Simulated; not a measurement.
# The 2H-WSTe monolayer under a gate

Wanted: Fermi level and gate voltage of the 2H-WSTe monolayer as it is charged.

Calculated with an electronic-structure code; plane-wave DFT, PBE-D3(BJ), built-in PAW.

### Step 1. The starting structure

The cell holds 3 atoms: 1 Te, 1 W and 1 S. Its edges and angles: a = 3.365 Å, b = 3.365 Å, c = 38.414 Å, α = 90.0°, β = 90.0°, γ = 120.0°. Vacuum lies along c.

### Step 2. Relaxing the slab

The starting cell is a guess, so the in-plane lattice and the atoms are relaxed first, with the slab cut off from its images along the normal.

The input, input.yaml:

```yaml
crystal:
  lattice:
    - [3.365, 0.0, 0.0]
    - [-1.6825, 2.9141754837, 0.0]
    - [0.0, 0.0, 38.4136501903]
  atoms:
    - { symbol: Te, position: [0.3333333333, 0.6666666667, 0.4516623626] }
    - { symbol: W, position: [0.0, 0.0, 0.5062296511] }
    - { symbol: S, position: [0.3333333333, 0.6666666667, 0.5483376374] }
  periodic: [true, true, false]
kpoints:
  mp_grid: { grid: [12, 12, 1] }
hamiltonian:
  xc: pbe
  dispersion: d3bj
scf:
  occupations: { method: fermi_dirac, width: 0.05 }
  convergence: { dr2_threshold: 1.0e-09 }
relax:
  f_tol: 0.004
  max_steps: 90
  cell: {}
output:
  write_potential: true
  write_density: true
  volumetric_format: npy
```

Run with:

```console
$ dft run input.yaml --threads 4 --pin off --max-ram 8192MiB --backend cpu --events-out ev --progress --plain --runs-dir out
```

Numbers of over 12 decimals in the logs are rounded to 6 here.

Log:

```text
Warning: relax.cell: scf.convergence.dr2_threshold = 1e-9 eV is looser than the 1.59519992445e-10 eV advised for a relaxation that steers and ends on the stress (1e-10 eV for each atom of the cell: 3, times the square of relax.cell.stress_2d_tol = 0.05 N/m over 13.7 Å (the atoms' height at the walk's start and 5 Å past either face), 3.646e-2 GPa, over a crystal's default 0.05). What an SCF threshold leaves in a stress goes as its square root, and in the free energy as the threshold itself, and one threshold admits the most on a small cell: [figures from the program's tests cut] Set scf.convergence.dr2_threshold to 1.59519992445e-10 eV or tighter. [rest of the remark cut]
Engine: dft, aarch64-unknown-linux-gnu
Pseudopotentials: kind: paw
Pseudopotential: Te, paw, valence charge 16, recommended cutoff 420 eV (normal), Te.paw
Pseudopotential: W, paw, valence charge 14, recommended cutoff 420 eV (normal), W.paw
Pseudopotential: S, paw, valence charge 6, recommended cutoff 420 eV (normal), S.paw
Functional definition: PBE
  parameter kappa = 0.804
  parameter beta = 0.066725
  exchange = pbe_x(kappa = kappa, mu = beta*pi^2/3)
  correlation = pbe_c(beta = beta)
Crystal: 3 atoms, lattice volume = 376.692 Å³
Basis set: ecut = 420 eV, 7413 PW (Γ), exchange–correlation on 48×48×540 points (8 copies of the dense FFT grid, shifted against one another)
Bands: 22, of which v1, the nominal top of the filled ones, is band 18 counted from 1 (17 counted from 0)
Symmetry: 6 space group operations
Space group: P3m1 (ITA 156), of the structure as read, at distance tolerance 7.2e-5 Å
k-points: 19 of 144 (time reversal used)
Non-local potential: Te, projectors of the file, l = 0: 2, l = 1: 2, l = 2: 2, l = 3: 2
Non-local potential: W, projectors of the file, l = 0: 3, l = 1: 2, l = 2: 2, l = 3: 1
Non-local potential: S, projectors of the file, l = 0: 2, l = 1: 2, l = 2: 2
PAW form: soft (Blöchl's): semilocal exchange-correlation on the pseudo side does not see the compensation charge
PAW one-centre angular grid: Te, 590 points (default); XC on 64 Gauss nodes
PAW one-centre angular grid: W, 590 points (default); XC on 64 Gauss nodes
PAW one-centre angular grid: S, 110 points (default); XC on 64 Gauss nodes
Initial density: superposition of atomic densities (neutral atoms: chi_scale 0, normalization atom), corrected by the library's trained network
Initial wavefunctions: pseudopotential atomic-orbital guess
Functional: x = pbe(κ = 0.804, μ = 0.219515), c = pbe(β = 0.066725)
SCF iter   1: F=—  HF=-18268.600224 eV  |F-HF|=—  |Δ(HF+E_count)|=         —  Δρ=2.60e-3  dr2=6.66e-2  ethr=1.77e-3  ⟨swp⟩=15.5  Hψ=3480  notcnv=0
preconditioner: auto → Resta (q_TF=auto, 1.845 Å⁻¹)  ε∞=2.2  [insulator: Δε(μ)=1.219 eV  Ē_g=7.304 eV  σ=0.050 eV  W_gap=1.00  n_scr=22 (ndim 8)  ℏωp=8.1 eV  f_vac=0.795  D(μ)=0.00/eV (n_scr^D=0)  ε∞_Penn≈2.2  vacuum switching on, ρ_ref=3.9e-3 e/Å³]
SCF iter   2: F=—  HF=-18268.621881 eV  |F-HF|=—  |Δ(HF+E_count)|=   2.17e-2  Δρ=2.62e-3  dr2=3.33e-1  ethr=1.85e-4  ⟨swp⟩=4.5  Hψ=1098  notcnv=0  recentre
SCF iter   3: F=—  HF=-18268.599573 eV  |F-HF|=—  |Δ(HF+E_count)|=   2.23e-2  Δρ=1.77e-3  dr2=2.19e-2  ethr=1.85e-4  ⟨swp⟩=3.6  Hψ=716  notcnv=0
SCF iter   4: F=—  HF=-18268.600698 eV  |F-HF|=—  |Δ(HF+E_count)|=   1.13e-3  Δρ=8.30e-4  dr2=1.81e-3  ethr=6.08e-5  ⟨swp⟩=2.0  Hψ=624  notcnv=0
SCF iter   5: F=—  HF=-18268.601916 eV  |F-HF|=—  |Δ(HF+E_count)|=   1.22e-3  Δρ=2.03e-4  dr2=2.71e-4  ethr=5.02e-6  ⟨swp⟩=3.1  Hψ=908  notcnv=0
SCF iter   6: F=—  HF=-18268.601877 eV  |F-HF|=—  |Δ(HF+E_count)|=   3.88e-5  Δρ=7.71e-5  dr2=5.44e-5  ethr=7.52e-7  ⟨swp⟩=3.6  Hψ=901  notcnv=0
SCF iter   7: F=—  HF=-18268.601901 eV  |F-HF|=—  |Δ(HF+E_count)|=   2.47e-5  Δρ=4.00e-5  dr2=1.39e-5  ethr=1.51e-7  ⟨swp⟩=3.3  Hψ=785  notcnv=0
SCF iter   8: F=—  HF=-18268.601897 eV  |F-HF|=—  |Δ(HF+E_count)|=   4.27e-6  Δρ=2.21e-5  dr2=5.83e-6  ethr=3.86e-8  ⟨swp⟩=3.1  Hψ=858  notcnv=0
SCF iter   9: F=—  HF=-18268.601897 eV  |F-HF|=—  |Δ(HF+E_count)|=   5.07e-7  Δρ=1.37e-5  dr2=2.01e-6  ethr=1.62e-8  ⟨swp⟩=2.0  Hψ=614  notcnv=0
SCF iter  10: F=—  HF=-18268.601820 eV  |F-HF|=—  |Δ(HF+E_count)|=   7.69e-5  Δρ=3.76e-6  dr2=1.62e-7  ethr=5.59e-9  ⟨swp⟩=3.2  Hψ=750  notcnv=0
SCF iter  11: F=—  HF=-18268.601820 eV  |F-HF|=—  |Δ(HF+E_count)|=   1.39e-8  Δρ=7.34e-7  dr2=3.55e-9  ethr=4.51e-10  ⟨swp⟩=3.3  Hψ=906  notcnv=0
SCF iter  12: F=-18268.601820 eV  HF=-18268.601820 eV  |F-HF|=1.13e-9  |Δ(HF+E_count)|=   1.02e-9  Δρ=2.25e-7  dr2=3.47e-10  ethr=2.78e-12  ⟨swp⟩=14.3  Hψ=3839  notcnv=0
SCF 1 converged in 12 iterations: F = -18268.601820 eV  dr2 = 3.47e-10
  greatest PAW one-centre occupation: 1.000 electrons in one spin orbital (limit 2), on the W atom at site 1 (counted from 0), in its partial waves of l = 0
relax step   1: F+E_penalty+E_count = -18268.60181974 eV  Δ(F+E_penalty+E_count) = +0.000e0 eV  max|allowed force component| = 2.163e0 eV/Å  Δτ_max = 0.0000 Å  P = -5.914 N/m  Ω = 376.692 Å³  fix = [c, alpha, beta]  reactions: c +0.000 N/m  (12 SCF iters, accepted)
Crystal: 3 atoms, lattice volume = 372.976 Å³
Basis set: ecut = 420 eV, 7353 PW (Γ), exchange–correlation on 48×48×540 points (8 copies of the dense FFT grid, shifted against one another)
Initial density: handed on by an earlier stage of this run
Initial wavefunctions: those handed on with the density
iter 1 solved again at ethr=7.04e-4 eV; its pass at ethr=3.10e-3 eV (dr2=2.53e-1 eV) is discarded
SCF iter   1: F=—  HF=-18269.024707 eV  |F-HF|=—  |Δ(HF+E_count)|=         —  Δρ=6.05e-3  dr2=2.58e-1  ethr=7.04e-4  ⟨swp⟩=2.0  Hψ=3859  notcnv=0
preconditioner: auto → Resta (q_TF=auto, 1.848 Å⁻¹)  ε∞=2.1  [insulator: Δε(μ)=1.253 eV  Ē_g=7.856 eV  σ=0.050 eV  W_gap=1.00  n_scr=22 (ndim 8)  ℏωp=8.2 eV  f_vac=0.806  D(μ)=0.00/eV (n_scr^D=0)  ε∞_Penn≈2.1  vacuum switching on, ρ_ref=4.5e-3 e/Å³]
SCF iter   2: F=—  HF=-18269.022116 eV  |F-HF|=—  |Δ(HF+E_count)|=   2.59e-3  Δρ=4.46e-3  dr2=3.15e-1  ethr=7.04e-4  ⟨swp⟩=4.1  Hψ=886  notcnv=0
SCF iter   3: F=—  HF=-18268.984205 eV  |F-HF|=—  |Δ(HF+E_count)|=   3.79e-2  Δρ=2.08e-3  dr2=2.98e-2  ethr=7.04e-4  ⟨swp⟩=3.5  Hψ=785  notcnv=0
SCF iter   4: F=—  HF=-18268.984708 eV  |F-HF|=—  |Δ(HF+E_count)|=   5.03e-4  Δρ=1.29e-3  dr2=3.28e-2  ethr=8.28e-5  ⟨swp⟩=3.2  Hψ=778  notcnv=0
SCF iter   5: F=—  HF=-18268.981554 eV  |F-HF|=—  |Δ(HF+E_count)|=   3.15e-3  Δρ=3.51e-4  dr2=6.68e-4  ethr=8.28e-5  ⟨swp⟩=2.3  Hψ=578  notcnv=0
SCF iter   6: F=—  HF=-18268.981805 eV  |F-HF|=—  |Δ(HF+E_count)|=   2.51e-4  Δρ=2.07e-4  dr2=4.05e-4  ethr=1.86e-6  ⟨swp⟩=3.5  Hψ=900  notcnv=0
[...]
Crystal: 3 atoms, lattice volume = 369.489 Å³
Basis set: ecut = 420 eV, 7317 PW (Γ), exchange–correlation on 48×48×540 points (8 copies of the dense FFT grid, shifted against one another)
iter 1 solved again at ethr=1.78e-5 eV; its pass at ethr=3.10e-3 eV (dr2=6.42e-3 eV) is discarded
SCF iter   1: F=—  HF=-18269.000843 eV  |F-HF|=—  |Δ(HF+E_count)|=         —  Δρ=1.07e-3  dr2=6.56e-3  ethr=1.78e-5  ⟨swp⟩=3.2  Hψ=3761  notcnv=0
preconditioner: auto → Resta (q_TF=auto, 1.851 Å⁻¹)  ε∞=2.1  [insulator: Δε(μ)=1.372 eV  Ē_g=7.908 eV  σ=0.050 eV  W_gap=1.00  n_scr=22 (ndim 8)  ℏωp=8.2 eV  f_vac=0.802  D(μ)=0.00/eV (n_scr^D=0)  ε∞_Penn≈2.1  vacuum switching on, ρ_ref=4.5e-3 e/Å³]
SCF iter   2: F=—  HF=-18269.000807 eV  |F-HF|=—  |Δ(HF+E_count)|=   3.63e-5  Δρ=6.56e-4  dr2=1.15e-2  ethr=1.78e-5  ⟨swp⟩=2.6  Hψ=732  notcnv=0
SCF iter   3: F=—  HF=-18269.000023 eV  |F-HF|=—  |Δ(HF+E_count)|=   7.84e-4  Δρ=4.25e-4  dr2=2.91e-3  ethr=1.78e-5  ⟨swp⟩=2.8  Hψ=645  notcnv=0
SCF iter   4: F=—  HF=-18268.999833 eV  |F-HF|=—  |Δ(HF+E_count)|=   1.90e-4  Δρ=2.82e-4  dr2=4.97e-4  ethr=8.09e-6  ⟨swp⟩=2.5  Hψ=559  notcnv=0
SCF iter   5: F=—  HF=-18268.999781 eV  |F-HF|=—  |Δ(HF+E_count)|=   5.20e-5  Δρ=9.46e-5  dr2=3.22e-5  ethr=1.38e-6  ⟨swp⟩=3.2  Hψ=712  notcnv=0
SCF iter   6: F=—  HF=-18268.999791 eV  |F-HF|=—  |Δ(HF+E_count)|=   1.08e-5  Δρ=2.12e-5  dr2=1.34e-6  ethr=8.94e-8  ⟨swp⟩=3.2  Hψ=790  notcnv=0
SCF iter   7: F=—  HF=-18268.999716 eV  |F-HF|=—  |Δ(HF+E_count)|=   7.56e-5  Δρ=4.43e-6  dr2=1.39e-7  ethr=3.71e-9  ⟨swp⟩=3.9  Hψ=913  notcnv=0
SCF iter   8: F=—  HF=-18268.999716 eV  |F-HF|=—  |Δ(HF+E_count)|=   4.80e-8  Δρ=1.12e-6  dr2=1.07e-8  ethr=3.85e-10  ⟨swp⟩=3.1  Hψ=744  notcnv=0
SCF iter   9: F=-18268.999716 eV  HF=-18268.999716 eV  |F-HF|=1.27e-9  |Δ(HF+E_count)|=   5.87e-9  Δρ=3.04e-7  dr2=5.43e-10  ethr=2.78e-12  ⟨swp⟩=12.1  Hψ=4112  notcnv=0
SCF 3 converged in 9 iterations: F = -18268.999716 eV  dr2 = 5.43e-10
relax step   3: F+E_penalty+E_count = -18268.99971596 eV  Δ(F+E_penalty+E_count) = -1.802e-2 eV  max|allowed force component| = 1.129e-1 eV/Å  Δτ_max = 0.0397 Å  P = -0.373 N/m  Ω = 369.489 Å³  energy of the carried Pulay correction = +2.273e-4 eV  fix = [c, alpha, beta]  reactions: c -0.000 N/m  (9 SCF iters, accepted)
[...]
relax step   4: F+E_penalty+E_count = -18269.00057176 eV  Δ(F+E_penalty+E_count) = -8.558e-4 eV  max|allowed force component| = 1.111e-2 eV/Å  Δτ_max = 0.0056 Å  P = +0.021 N/m  Ω = 368.720 Å³  energy of the carried Pulay correction = +2.518e-4 eV  fix = [c, alpha, beta]  reactions: c +0.000 N/m  (8 SCF iters, accepted)
[...]
relax step   5: F+E_penalty+E_count = -18269.00057247 eV  Δ(F+E_penalty+E_count) = -7.153e-7 eV  max|allowed force component| = 3.059e-4 eV/Å  Δτ_max = 0.0003 Å  P = -0.001 N/m  Ω = 368.819 Å³  energy of the carried Pulay correction = +2.487e-4 eV  fix = [c, alpha, beta]  reactions: c -0.000 N/m  (6 SCF iters, accepted)
Initial wavefunctions: pseudopotential atomic-orbital guess (no wavefunctions were taken with the density)
iter 1 solved again at ethr=1.32e-7 eV; its pass at ethr=3.10e-3 eV (dr2=4.76e-5 eV) is discarded
SCF iter   1: F=—  HF=-18269.000361 eV  |F-HF|=—  |Δ(HF+E_count)|=         —  Δρ=1.36e-5  dr2=9.44e-8  ethr=1.32e-7  ⟨swp⟩=6.4  Hψ=5596  notcnv=0
SCF iter   2: F=—  HF=-18269.000305 eV  |F-HF|=—  |Δ(HF+E_count)|=   5.60e-5  Δρ=6.90e-6  dr2=2.53e-8  ethr=2.62e-10  ⟨swp⟩=4.6  Hψ=1263  notcnv=0
SCF iter   3: F=—  HF=-18269.000305 eV  |F-HF|=—  |Δ(HF+E_count)|=   3.12e-8  Δρ=1.48e-6  dr2=7.16e-8  ethr=7.02e-11  ⟨swp⟩=3.0  Hψ=873  notcnv=0
SCF iter   4: F=—  HF=-18269.000305 eV  |F-HF|=—  |Δ(HF+E_count)|=   5.49e-9  Δρ=8.63e-7  dr2=4.64e-9  ethr=7.02e-11  ⟨swp⟩=2.8  Hψ=608  notcnv=0
SCF iter   5: F=-18269.000305 eV  HF=-18269.000305 eV  |F-HF|=1.46e-11  |Δ(HF+E_count)|=  2.36e-10  Δρ=2.63e-7  dr2=1.13e-10  ethr=2.78e-12  ⟨swp⟩=15.1  Hψ=4046  notcnv=0
SCF 6 converged in 5 iterations: F = -18269.000305 eV  dr2 = 1.13e-10
relax step   6: F+E_penalty+E_count = -18269.00030484 eV  Δ(F+E_penalty+E_count) = +2.676e-4 eV  max|allowed force component| = 3.023e-4 eV/Å  Δτ_max = 0.0000 Å  P = +0.001 N/m  Ω = 368.819 Å³  fix = [c, alpha, beta]  reactions: c +0.000 N/m  stress off target by 1.17e-3 N/m on what of the cell is left free  SCF on the basis re-selected at this cell (its energy is not comparable with the rows above)  (5 SCF iters)
basis re-selected at this cell: Δ(F+E_penalty+E_count) = +2.676e-4 eV, ΔP = +0.002 N/m vs the last step (what re-selecting the basis moved, of the pressure what is left beyond the Pulay correction that the steps carried, after the strain that the cell walked since its last selection, with what the two solves' SCF thresholds leave and, on support functions, any second-order correction that the steps lacked; it is no m [...]
WARN: The output density's exchange-correlation potential varies sharply where the density is thin. Do not read a vacuum level from v_tot or v_xc, or from such a field of the output density. On a cell that repeats whose density bears no net charge and no dipole along the vacuum's axis use v_es (v_loc + v_h of the components); under efield.dipole_correction with no amplitude use v_es + v_field, which holds any externa [...]
SCF converged after 5 iterations
Free energy (F): -18269.000305 eV
Harris-Foulkes:  -18269.000305 eV  (|F-HF|=1.46e-11)
Internal energy: -18269.000305 eV  (E = F + TS)
E sigma→0 (E₀):  -18269.000305 eV
Entropy (-TS):   -0.000000 eV (-0.000 meV/atom)
Fermi energy:    -4.385170 eV
--- Per-component energies (eV) ---
  E_band       = -1018.717199
  E_kinetic    = 739.706108
  E_local      = -99901.701486  (includes V_loc(G=0)·N_el)
  E_nonlocal   = -280.536506
  E_hartree    = 49683.006989
  E_xc         = -488.978502
  E_vxc        = -431.287064  (∫ρ·V_xc dr)
  E_paw        = -13825.758850  (= ΣΔE_a)
  E_vpaw       = -510.911955  (= ΣTr[D̂ρ^β])
  E_aug_tail   = -0.000252  (compensation charges beyond the density's cutoff)
  E_ewald      = 45806.314536
  E_disp       = -1.052342  (pairwise vdW)
  E_smearing   = -0.000000  (= −TS)
  E_closure    = -0.000000  (closes the sum)
  Σ components = -18269.000305   (vs F -18269.000305, Δ=0.00e0)
--- Forces (eV/Å), atoms counted from 1 ---
  atom   1  Te     0.00000000     0.00000000     0.00004527
  atom   2  W      0.00000000     0.00000000    -0.00030225
  atom   3  S      0.00000000     0.00000000     0.00025723
  max |Σ_I F_I| component: 2.58e-7 eV/Å
--- 2D stress c σ (N/m, compression-positive) ---
        0.001173      -0.000000      -0.000000
        0.000000       0.001173       0.000000
       -0.000000       0.000000       0.000000
  P = ½ c Tr σ = 0.0012 N/m
--- Band table (eV; the first three rows and the last of 19) ---
  k-point 0: bands = [... 14 lower, -7.8090, -5.8823, -5.8823, -5.0408, -2.2771, -2.2771, -1.4376, -1.2376]
  k-point 1: bands = [... 14 lower, -7.6376, -6.0965, -5.9825, -5.0736, -2.4045, -2.2054, -1.9027, -1.3509]
  k-point 2: bands = [... 14 lower, -7.7335, -6.6066, -6.1387, -5.3105, -2.9647, -2.3216, -2.2939, -1.3480]
  k-point 18: bands = [... 14 lower, -8.6856, -8.5140, -7.2460, -5.2955, -3.6246, -2.5857, -1.6446, -0.3197]
  the weakly bound empty levels are not read free of the cell's end (no_gap_told)
--- Relaxed structure (5 steps of the walk, 5 accepted, 1 SCFs on fresh bases) ---
  F+E_penalty+E_count = -18269.00030484 eV   max|allowed force component| = 3.023e-4 eV/Å   (the final SCF, on the basis selected at the relaxed cell)
  cell:  # Å, volume = 368.8186 Å³
    - [3.329648, 0, 0]
    - [-1.664824, 2.883560, 0]
    - [0, 0, 38.4136501903]
  atoms:
    - { symbol: Te, position: [0.333333, 0.666667, 0.455868] }
    - { symbol: W, position: [0, -3.7007434155248937e-17, 0.505816] }
    - { symbol: S, position: [0.333333, 0.666667, 0.544546] }
```

It took 47 s on 4 threads of Arm Neoverse N1, shared host; peak memory 0.71 GiB.

Relaxation path:

```
step  energy less that of the first step (eV)  largest force component (eV/Å)  volume (Å³)
   1                                   0.0000                          2.1632       376.69
   2                                  -0.3799                          0.8004       372.98
   3                                  -0.3979                          0.1129       369.49
   4                                  -0.3988                          0.0111       368.72
   5                                  -0.3988                          0.0003       368.82
  6*                                  -0.3985                          0.0003       368.82
```

Relaxation steps marked * repeat the geometry before them on a plane-wave basis chosen anew for their cell, so energy and pressure can jump there.

The run keeps the 6 symmetry operations that it works with, so distortions that break them were not tested.

```
cell as run  before  after  change
      a (Å)   3.365  3.330  -1.1 %
      b (Å)   3.365  3.330  -1.1 %
```

The atoms that moved most (Å, along periodic axes as changes of fractional coordinates times the final cell, across vacuum about the mean position):

```
atom     dx     dy      dz  length
 Te1  0.000  0.000   0.162   0.162
  S3  0.000  0.000  -0.146   0.146
  W2  0.000  0.000  -0.016   0.016
```

Final coordinates:

```cif
data_structure
_symmetry_space_group_name_H-M 'P 1'
_symmetry_Int_Tables_number 1
_cell_length_a 3.3296
_cell_length_b 3.3296
_cell_length_c 38.4137
_cell_angle_alpha 90.000
_cell_angle_beta 90.000
_cell_angle_gamma 120.000
_cell_volume 368.82
loop_
_atom_site_label
_atom_site_type_symbol
_atom_site_fract_x
_atom_site_fract_y
_atom_site_fract_z
_atom_site_occupancy
Te1 Te 0.33333 0.66667 0.45587 1
W2 W 0.00000 0.00000 0.50582 1
S3 S 0.33333 0.66667 0.54455 1
```

The lattice constant a goes from 3.365 to 3.330 Å.

(Continued in part 2 of 4.)

[Logs are printed without paths, hosts, clocks, repeated set-up lines and the standing remarks that a program may print on its own settings, such as how far it seeks lower states.]

[Hosts, paths, dates, database ids (printed as entryN), source tags and the programs' standing remarks are cut or masked in the printed files.]

[Maps of the electrostatic potential energy from the program leave out the sawtooth potential of an applied field or a dipole correction, so their vacuum need not be flat; planar profiles and work functions include it.]
